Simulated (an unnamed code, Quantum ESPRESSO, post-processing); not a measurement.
# Thickness dependence of 2H-MoSe2, part 3 of 8

Wanted: polarisability and band edges of 2H-MoSe2, layer by layer.

Quantum ESPRESSO 7.5; plane-wave DFT, PBEsol, GBRV ultrasoft pseudopotentials; geometry by the unnamed code with PAW datasets.

So far. Step 3 (Ground state, 1 layer: no field): The run needed 11 iterations to bring the estimated error under 1e-09 Ry; the largest force on any atom, held or free, is 0.40 eV/Å. Step 6 (Potential by pp.x, 1 layer): The slope in the vacuum is 0.100 eV/Å for an applied 0.10 V/Å, as it should be.

## 7. Band structure, 1 layer: no field

The density is frozen and the levels are solved along a path.

File n1.f0.bands.in:

```
&control
  prefix = 'n1.f0.bands'
  outdir = './out'
  pseudo_dir = './pseudo'
  calculation = 'bands'
  tefield = .true.
  dipfield = .true.
/
&system
  ibrav = 0
  nat = 3
  ntyp = 2
  ecutwfc = 40
  ecutrho = 200
  occupations = 'smearing'
  smearing = 'fd'
  degauss = 0.004
  edir = 3
  emaxpos = 0.97
  eopreg = 0.04
  eamp = 0.0
  nbnd = 17
/
&electrons
  conv_thr = 1e-07
  mixing_beta = 0.4
  electron_maxstep = 120
  mixing_mode = 'local-TF'
/
ATOMIC_SPECIES
  Se  78.9710  se_pbesol_v1.uspp.F.UPF
  Mo  95.9500  mo_pbesol_v1.uspp.F.UPF
CELL_PARAMETERS angstrom
  3.31989393978371 0.00000000000000 -0.00000000000000
  -1.65994696989186 2.87511248972270 -0.00000000000000
  -0.00000000000000 -0.00000000000000 20.53106367360000
ATOMIC_POSITIONS crystal
  Se  0.333333333333 0.666666666667 0.418712281309
  Mo  0.000000000000 -0.000000000000 0.500000000199
  Se  0.333333333333 0.666666666667 0.581287718492
K_POINTS crystal_b
4
  0.0000000000 0.0000000000 0.0000000000 12
  0.5000000000 0.0000000000 0.0000000000 12
  0.3333333333 0.3333333333 0.0000000000 12
  0.0000000000 0.0000000000 0.0000000000 1
```

On the command line:

```sh
> cp -r out/n1.f0.save out/n1.f0.bands.save
> cp out/n1.f0.xml out/n1.f0.bands.xml
> OMP_NUM_THREADS=1 mpirun -n 4 pw.x -nk 4 -in n1.f0.bands.in > n1.f0.bands.out
```

The program printed:

```text
[banner, memory and clock lines left out]
Program PWSCF v.7.5 starts

          URL

     Presently no symmetry can be used with electric field

     Atomic positions and unit cell read from directory:
     ./out/n1.f0.bands.save/

     G-vector sticks info

     bravais-lattice index     =            0
     lattice parameter (alat)  =       6.2737  a.u.
     unit-cell volume          =    1322.4739 (a.u.)^3
     number of atoms/cell      =            3
     number of atomic types    =            2
     number of electrons       =        26.00
     number of Kohn-Sham states=           17
     kinetic-energy cutoff     =      40.0000  Ry
     charge density cutoff     =     200.0000  Ry
     Exchange-correlation= SLA  PW   PSX  PSC
                           (   1   4  10   8   0   0   0)

     celldm(1)=   6.273690  celldm(2)=   0.000000  celldm(3)=   0.000000
     celldm(4)=   0.000000  celldm(5)=   0.000000  celldm(6)=   0.000000

     crystal axes: (cart. coord. in units of alat)
               a(1) = (   1.000000   0.000000  -0.000000 )
               a(2) = (  -0.500000   0.866025  -0.000000 )
               a(3) = (  -0.000000  -0.000000   6.184253 )

     reciprocal axes: (cart. coord. in units 2 pi/alat)
               b(1) = (  1.000000  0.577350  0.000000 )
               b(2) = (  0.000000  1.154701  0.000000 )
               b(3) = (  0.000000  0.000000  0.161701 )

     PseudoPot. # 1 for Se read from file:
     ./pseudo/se_pbesol_v1.uspp.F.UPF
     Pseudo is Ultrasoft + core correction, Zval =  6.0
     Generated by new atomic code, or converted to UPF format
     Using radial grid of  877 points,  6 beta functions with:
                l(1) =   0
                l(2) =   0
                l(3) =   1
                l(4) =   1
                l(5) =   2
                l(6) =   2
     Q(r) pseudized with  8 coefficients,  rinner =    1.300   1.300   1.300
                                                       1.300   1.300

     PseudoPot. # 2 for Mo read from file:
     ./pseudo/mo_pbesol_v1.uspp.F.UPF
     Pseudo is Ultrasoft + core correction, Zval = 14.0
     Generated by new atomic code, or converted to UPF format
     Using radial grid of  889 points,  6 beta functions with:
                l(1) =   0
                l(2) =   0
                l(3) =   1
                l(4) =   1
                l(5) =   2
                l(6) =   2
     Q(r) pseudized with  6 coefficients,  rinner =    1.000   1.000   1.000
                                                       1.000   1.000

     atomic species   valence    mass     pseudopotential
     Se                6.00    78.97100     Se( 1.00)
     Mo               14.00    95.95000     Mo( 1.00)

     No symmetry found

   Cartesian axes

     site n.     atom                  positions (alat units)
         1        Se     tau(   1) = (  -0.0000000   0.5773503   2.5894226  )
         2        Mo     tau(   2) = (   0.0000000   0.0000000   3.0921264  )
         3        Se     tau(   3) = (  -0.0000000   0.5773503   3.5948302  )

     number of k points=    37  Fermi-Dirac smearing, width (Ry)=  0.0040
                       cart. coord. in units 2pi/alat
        k(    1) = (   0.0000000   0.0000000   0.0000000), wk =   0.0540541
        k(    2) = (   0.0416667   0.0240563   0.0000000), wk =   0.0540541
        k(    3) = (   0.0833333   0.0481125   0.0000000), wk =   0.0540541
        k(    4) = (   0.1250000   0.0721688   0.0000000), wk =   0.0540541
        k(    5) = (   0.1666667   0.0962250   0.0000000), wk =   0.0540541
        k(    6) = (   0.2083333   0.1202813   0.0000000), wk =   0.0540541
        k(    7) = (   0.2500000   0.1443376   0.0000000), wk =   0.0540541
        k(    8) = (   0.2916667   0.1683938   0.0000000), wk =   0.0540541
        k(    9) = (   0.3333333   0.1924501   0.0000000), wk =   0.0540541
        k(   10) = (   0.3750000   0.2165064   0.0000000), wk =   0.0540541
        k(   11) = (   0.4166667   0.2405626   0.0000000), wk =   0.0540541
        k(   12) = (   0.4583333   0.2646189   0.0000000), wk =   0.0540541
        k(   13) = (   0.5000000   0.2886751   0.0000000), wk =   0.0540541
        k(   14) = (   0.4861111   0.3127314   0.0000000), wk =   0.0540541
        k(   15) = (   0.4722222   0.3367877   0.0000000), wk =   0.0540541
        k(   16) = (   0.4583333   0.3608439   0.0000000), wk =   0.0540541
        k(   17) = (   0.4444444   0.3849002   0.0000000), wk =   0.0540541
        k(   18) = (   0.4305556   0.4089564   0.0000000), wk =   0.0540541
        k(   19) = (   0.4166667   0.4330127   0.0000000), wk =   0.0540541
        k(   20) = (   0.4027778   0.4570690   0.0000000), wk =   0.0540541
        k(   21) = (   0.3888889   0.4811252   0.0000000), wk =   0.0540541
        k(   22) = (   0.3750000   0.5051815   0.0000000), wk =   0.0540541
        k(   23) = (   0.3611111   0.5292377   0.0000000), wk =   0.0540541
        k(   24) = (   0.3472222   0.5532940   0.0000000), wk =   0.0540541
        k(   25) = (   0.3333333   0.5773503   0.0000000), wk =   0.0540541
        k(   26) = (   0.3055556   0.5292377   0.0000000), wk =   0.0540541
        k(   27) = (   0.2777778   0.4811252   0.0000000), wk =   0.0540541
        k(   28) = (   0.2500000   0.4330127   0.0000000), wk =   0.0540541
        k(   29) = (   0.2222222   0.3849002   0.0000000), wk =   0.0540541
        k(   30) = (   0.1944444   0.3367877   0.0000000), wk =   0.0540541
        k(   31) = (   0.1666667   0.2886751   0.0000000), wk =   0.0540541
        k(   32) = (   0.1388889   0.2405626   0.0000000), wk =   0.0540541
        k(   33) = (   0.1111111   0.1924501   0.0000000), wk =   0.0540541
        k(   34) = (   0.0833333   0.1443376   0.0000000), wk =   0.0540541
        k(   35) = (   0.0555556   0.0962250   0.0000000), wk =   0.0540541
        k(   36) = (   0.0277778   0.0481125   0.0000000), wk =   0.0540541
        k(   37) = (   0.0000000   0.0000000   0.0000000), wk =   0.0540541

     Dense  grid:    63133 G-vectors     FFT dimensions: (  30,  30, 180)

     Smooth grid:    45253 G-vectors     FFT dimensions: (  25,  25, 160)

     The potential is recalculated from file :
     ./out/n1.f0.bands.save/charge-density

     negative rho (up, down):  2.961E-03 0.000E+00

     Adding external electric field

     Computed dipole along edir(3) :
        Dipole                0.0000 Ry au,          0.0001 Debye
        Dipole field          0.0000 Ry au,

        Potential amp.       -0.0000 Ry
        Total length         37.2462 bohr

     Starting wfcs are   21 randomized atomic wfcs

     Band Structure Calculation
     Davidson diagonalization with overlap

[...]
-2.7049  -2.5058  -1.7910  -1.6914  -0.8532   2.1515   2.2725   2.3526
     2.4415

          k = 0.0833 0.0481 0.0000 (  5663 PWs)   bands (ev):

   -61.3637 -35.5259 -35.3784 -35.3658 -14.6759 -13.7143  -5.8689  -2.9746
    -2.7166  -2.6351  -1.9044  -1.5930  -0.8781   1.9587   2.0604   2.3360
     2.3781

          k = 0.1250 0.0722 0.0000 (  5669 PWs)   bands (ev):

   -61.3620 -35.5219 -35.3979 -35.3702 -14.5632 -13.6527  -5.7332  -3.2485
    -2.9776  -2.5225  -2.0717  -1.5506  -0.9358   1.7337   1.7728   2.1805
     2.5295

          k = 0.1667 0.0962 0.0000 (  5685 PWs)   bands (ev):

   -61.3597 -35.5166 -35.4232 -35.3761 -14.4112 -13.5696  -5.5614  -3.5805
    -3.2683  -2.3732  -2.2702  -1.6052  -1.0431   1.4606   1.6901   1.9979
     2.7014

          k = 0.2083 0.1203 0.0000 (  5665 PWs)   bands (ev):

   -61.3571 -35.5105 -35.4525 -35.3828 -14.2258 -13.4686  -5.3799  -3.9320
    -3.5844  -2.4799  -2.1960  -1.7452  -1.2013   1.2894   1.7421   1.8104
     2.8716

          k = 0.2500 0.1443 0.0000 (  5661 PWs)   bands (ev):

   -61.3544 -35.5039 -35.4837 -35.3901 -14.0154 -13.3546  -5.2458  -4.2453
    -3.9215  -2.6848  -2.0025  -1.9234  -1.3798   1.2275   1.6372   1.9026
     3.0247

          k = 0.2917 0.1684 0.0000 (  5647 PWs)   bands (ev):

   -61.3516 -35.5148 -35.4973 -35.3974 -13.7907 -13.2340  -5.2707  -4.4182
    -4.2669  -2.8731  -2.0949  -1.8071  -1.5239   1.2525   1.4927   2.1251
     3.1524

          k = 0.3333 0.1925 0.0000 (  5653 PWs)   bands (ev):

   -61.3490 -35.5436 -35.4912 -35.4041 -13.5658 -13.1148  -5.4864  -4.5992
    -4.4283  -3.0365  -2.2357  -1.6255  -1.5846   1.3337   1.3861   2.3651
     3.2519

          k = 0.3750 0.2165 0.0000 (  5653 PWs)   bands (ev):

   -61.3467 -35.5683 -35.4859 -35.4099 -13.3580 -13.0064  -5.7619  -4.8927
    -4.3992  -3.1689  -2.3397  -1.5476  -1.4726   1.3196   1.4443   2.5855
     3.3242

          k = 0.4167 0.2406 0.0000 (  5655 PWs)   bands (ev):

   -61.3450 -35.5871 -35.4819 -35.4143 -13.1873 -12.9189  -6.0040  -5.1227
    -4.3885  -3.2661  -2.4090  -1.4459  -1.3593   1.2871   1.5603   2.7580
     3.3724

          k = 0.4583 0.2646 0.0000 (  5649 PWs)   bands (ev):

   -61.3439 -35.5989 -35.4793 -35.4171 -13.0742 -12.8618  -6.1666  -5.2694
    -4.3923  -3.3255  -2.4483  -1.3436  -1.2908   1.2764   1.6537   2.8655
     3.3998

          k = 0.5000 0.2887 0.0000 (  5652 PWs)   bands (ev):

   -61.3436 -35.6029 -35.4785 -35.4181 -13.0345 -12.8419  -6.2237  -5.3198
    -4.3956  -3.3454  -2.4609  -1.3013  -1.2680   1.2747   1.6908   2.9017
     3.4086

          k = 0.4861 0.3127 0.0000 (  5646 PWs)   bands (ev):

   -61.3435 -35.6024 -35.4784 -35.4192 -13.0310 -12.8395  -6.2131  -5.3218
    -4.3919  -3.3564  -2.4579  -1.4653  -1.1477   1.2796   1.6948   2.9139
     3.3639

          k = 0.4722 0.3368 0.0000 (  5642 PWs)   bands (ev):

   -61.3434 -35.6007 -35.4781 -35.4226 -13.0207 -12.8325  -6.1814  -5.3279
    -4.3810  -3.3867  -2.4509  -1.6886  -1.0504   1.2909   1.7089   2.9452
     3.2473

          k = 0.4583 0.3608 0.0000 (  5632 PWs)   bands (ev):

   -61.3432 -35.5979 -35.4776 -35.4282 -13.0040 -12.8212  -6.1290  -5.3390
    -4.3638  -3.4295  -2.4442  -1.9514  -0.9819   1.2984   1.7393   2.9503
     3.1310

          k = 0.4444 0.3849 0.0000 (  5628 PWs)   bands (ev):

   -61.3430 -35.5940 -35.4770 -35.4357 -12.9818 -12.8062  -6.0565  -5.3560
    -4.3417  -3.4763  -2.4428  -2.2445  -0.9322   1.2909   1.7925   2.8136
     3.1550

          k = 0.4306 0.4090 0.0000 (  5628 PWs)   bands (ev):

   -61.3427 -35.5891 -35.4763 -35.4449 -12.9549 -12.7881  -5.9649  -5.3799
    -4.3166  -3.5191  -2.5573  -2.4509  -0.8915   1.2620   1.8696   2.6277
     3.2428

          k = 0.4167 0.4330 0.0000 (  5646 PWs)   bands (ev):

   -61.3423 -35.5833 -35.4755 -35.4555 -12.9249 -12.7681  -5.8554  -5.4106
    -4.2915  -3.5516  -2.8782  -2.4707  -0.8522   1.2124   1.9657   2.4502
     3.3448

          k = 0.4028 0.4571 0.0000 (  5626 PWs)   bands (ev):

   -61.3420 -35.5767 -35.4747 -35.4670 -12.8933 -12.7473  -5.7297  -5.4471
    -4.2703  -3.5699  -3.1944  -2.5026  -0.8091   1.1466   2.0728   2.2960
     3.4476

          k = 0.3889 0.4811 0.0000 (  5610 PWs)   bands (ev):

   -61.3416 -35.5694 -35.4790 -35.4739 -12.8621 -12.7269  -5.5902  -5.4867
    -4.2610  -3.5732  -3.4905  -2.5446  -0.7601   1.0707   2.1712   2.1827
     3.5426

          k = 0.3750 0.5052 0.0000 (  5618 PWs)   bands (ev):

   -61.3413 -35.5616 -35.4910 -35.4732 -12.8335 -12.7085  -5.5256  -5.4408
    -4.2809  -3.7405  -3.5636  -2.5924  -0.7070   0.9924   2.0782   2.2863
     3.6229

          k = 0.3611 0.5292 0.0000 (  5610 PWs)   bands (ev):

   -61.3411 -35.5539 -35.5022 -35.4726 -12.8098 -12.6936  -5.5593  -5.2892
    -4.3610  -3.9017  -3.5465  -2.6389  -0.6556   0.9215   2.0161   2.3739
     3.6831

          k = 0.3472 0.5533 0.0000 (  5604 PWs)   bands (ev):

   -61.3409 -35.5471 -35.5112 -35.4723 -12.7938 -12.6836  -5.5829  -5.1554
    -4.4870  -3.9651  -3.5296  -2.6746  -0.6161   0.8702   1.9822   2.4345
     3.7198

          k = 0.3333 0.5774 0.0000 (  5598 PWs)   bands (ev):

   -61.3409 -35.5441 -35.5150 -35.4721 -12.7879 -12.6800  -5.5916  -5.0941
    -4.5546  -3.9778  -3.5221  -2.6887  -0.6005   0.8509   1.9721   2.4569
     3.7319

          k = 0.3056 0.5292 0.0000 (  5598 PWs)   bands (ev):

   -61.3411 -35.5518 -35.5036 -35.4728 -12.8159 -12.6964  -5.5496  -5.2588
    -4.3422  -3.9480  -3.5571  -2.6245  -0.6687   0.9295   1.9998   2.3575
     3.6893

          k = 0.2778 0.4811 0.0000 (  5630 PWs)   bands (ev):

   -61.3420 -35.5593 -35.4840 -35.4748 -12.9077 -12.7489  -5.4358  -5.4110
    -4.1128  -3.7739  -3.6368  -2.4520  -0.8354   1.1067   2.0443   2.0869
     3.5894

          k = 0.2500 0.4330 0.0000 (  5636 PWs)   bands (ev):

   -61.3436 -35.5586 -35.4785 -35.4634 -13.0662 -12.8371  -5.4852  -5.1681
    -4.1026  -3.7055  -3.3901  -2.2249  -1.0163   1.2443   1.7697   2.0456
     3.4847

          k = 0.2222 0.3849 0.0000 (  5644 PWs)   bands (ev):

   -61.3458 -35.5484 -35.4837 -35.4436 -13.2816 -12.9549  -5.4066  -4.8281
    -4.1838  -3.7235  -2.9777  -1.9873  -1.1585   1.1833   1.6092   1.9674
     3.4077

          k = 0.1944 0.3368 0.0000 (  5656 PWs)   bands (ev):

   -61.3485 -35.5291 -35.4902 -35.4251 -13.5345 -13.0923  -5.2475  -4.4155
    -4.3021  -3.6640  -2.6015  -1.7699  -1.2590   1.0389   1.5830   1.8261
     3.3401

          k = 0.1667 0.2887 0.0000 (  5638 PWs)   bands (ev):

   -61.3517 -35.5025 -35.4976 -35.4086 -13.8021 -13.2375  -5.1375  -4.3353
    -3.9887  -3.4883  -2.3196  -1.5953  -1.3187   1.0226   1.5819   1.6742
     3.2377

          k = 0.1389 0.2406 0.0000 (  5661 PWs)   bands (ev):

   -61.3550 -35.5054 -35.4712 -35.3944 -14.0632 -13.3795  -5.2301  -4.1300
    -3.6423  -3.1401  -2.2259  -1.4795  -1.2714   1.1365   1.5674   1.6501
     3.0761

          k = 0.1111 0.1925 0.0000 (  5665 PWs)   bands (ev):

   -61.3582 -35.5129 -35.4386 -35.3827 -14.2996 -13.5085  -5.4392  -3.7741
    -3.3592  -2.6935  -2.3164  -1.4318  -1.1193   1.3289   1.5532   1.8282
     2.8643

          k = 0.0833 0.1443 0.0000 (  5673 PWs)   bands (ev):

   -61.3610 -35.5196 -35.4082 -35.3736 -14.4972 -13.6165  -5.6554  -3.3896
    -3.0753  -2.4689  -2.2832  -1.4555  -0.9758   1.6058   1.6631   2.0662
     2.6344

          k = 0.0556 0.0962 0.0000 (  5665 PWs)   bands (ev):

   -61.3632 -35.5248 -35.3836 -35.3671 -14.6455 -13.6977  -5.8316  -3.0495
    -2.7876  -2.6064  -1.9807  -1.5451  -0.8914   1.8844   1.9633   2.2834
     2.4282

          k = 0.0278 0.0481 0.0000 (  5675 PWs)   bands (ev):

   -61.3646 -35.5282 -35.3675 -35.3633 -14.7374 -13.7480  -5.9450  -2.8135
    -2.6972  -2.5329  -1.8062  -1.6738  -0.8556   2.1256   2.2854   2.3150
     2.4286

          k = 0.0000 0.0000 0.0000 (  5683 PWs)   bands (ev):

   -61.3651 -35.5293 -35.3620 -35.3620 -14.7684 -13.7651  -5.9840  -2.7286
    -2.7286  -2.4128  -1.7506  -1.7506  -0.8467   2.2344   2.2344   2.4790
     2.4790

     XML data file, pseudopotentials, collected wavefunctions

```

Hardware: 4 MPI ranks of Arm Neoverse V1, shared host.

This step gave:

| Property | Result |
| --- | --- |
| dipole along the normal | 2.08e-5 e·Å |
| valence top, on the run's zero | -0.6005 eV |
| conduction bottom, on the run's zero | 0.8509 eV |

Band numbers count within the set of bands kept for display. Electronic bands along the path, in eV, zero at the highest filled level of the SCF mesh; v1 is the highest filled band, c1 the lowest empty one:

| point | v4 | v3 | v2 | v1 | c1 | c2 | c3 | c4 |
| --- | --- | --- | --- | --- | --- | --- | --- | --- |
| Γ | -1.81 | -1.15 | -1.15 | -0.25 | 2.83 | 2.83 | 3.08 | 3.08 |
| halfway | -2.08 | -1.40 | -1.32 | -0.78 | 1.83 | 2.24 | 2.50 | 3.63 |
| M | -2.74 | -1.86 | -0.70 | -0.67 | 1.88 | 2.29 | 3.50 | 4.01 |
| halfway | -2.95 | -2.28 | -1.87 | -0.25 | 1.81 | 2.57 | 3.05 | 3.95 |
| K | -3.38 | -2.92 | -2.09 | 0.00 | 1.45 | 2.57 | 3.06 | 4.33 |
| halfway | -2.89 | -1.72 | -0.99 | -0.72 | 1.62 | 2.18 | 2.27 | 3.84 |
| Γ | -1.81 | -1.15 | -1.15 | -0.25 | 2.83 | 2.83 | 3.08 | 3.08 |

Along this path the valence top lies at K and the conduction bottom at K.

## 8. Polarisability from the dipole between 0 and 0.1 V/A, 1 layer

Numbers from this step:

* change of slope in the vacuum: 0.09999 eV/Å
* polarisability a cell: 4.218 Å³
* sheet polarisability 4πα/A: 5.554 Å

The change of the potential energy, second field less first by z:

| z (Å) | change of the potential energy, second field less first (eV) |
| --- | --- |
| 0 | -0.374 |
| 1 | -0.648 |
| 2 | -0.548 |
| 3 | -0.448 |
| 4 | -0.348 |
| 5 | -0.248 |
| 6 | -0.150 |
| 7 | -0.0617 |
| 8 | -0.0147 |
| 9 | -0.00462 |
| 10 | -0.00173 |
| 11 | 0.00377 |
| 12 | 0.00711 |
| 13 | 0.0294 |
| 14 | 0.101 |
| 15 | 0.197 |
| 16 | 0.296 |
| 17 | 0.396 |
| 18 | 0.496 |
| 19 | 0.596 |
| 20 | 0.542 |

(Part 3 of 8 ends here.)

[Logs are printed without paths, hosts, clocks, repeated set-up lines and the standing remarks that a program may print on its own settings, such as how far it seeks lower states.]

[Hosts, paths, dates, database ids (printed as entryN), source tags and the programs' standing remarks are cut or masked in the printed files.]

[Maps of the electrostatic potential energy from the unnamed code leave out the sawtooth potential of an applied field or a dipole correction, so their vacuum need not be flat; planar profiles and work functions include it.]
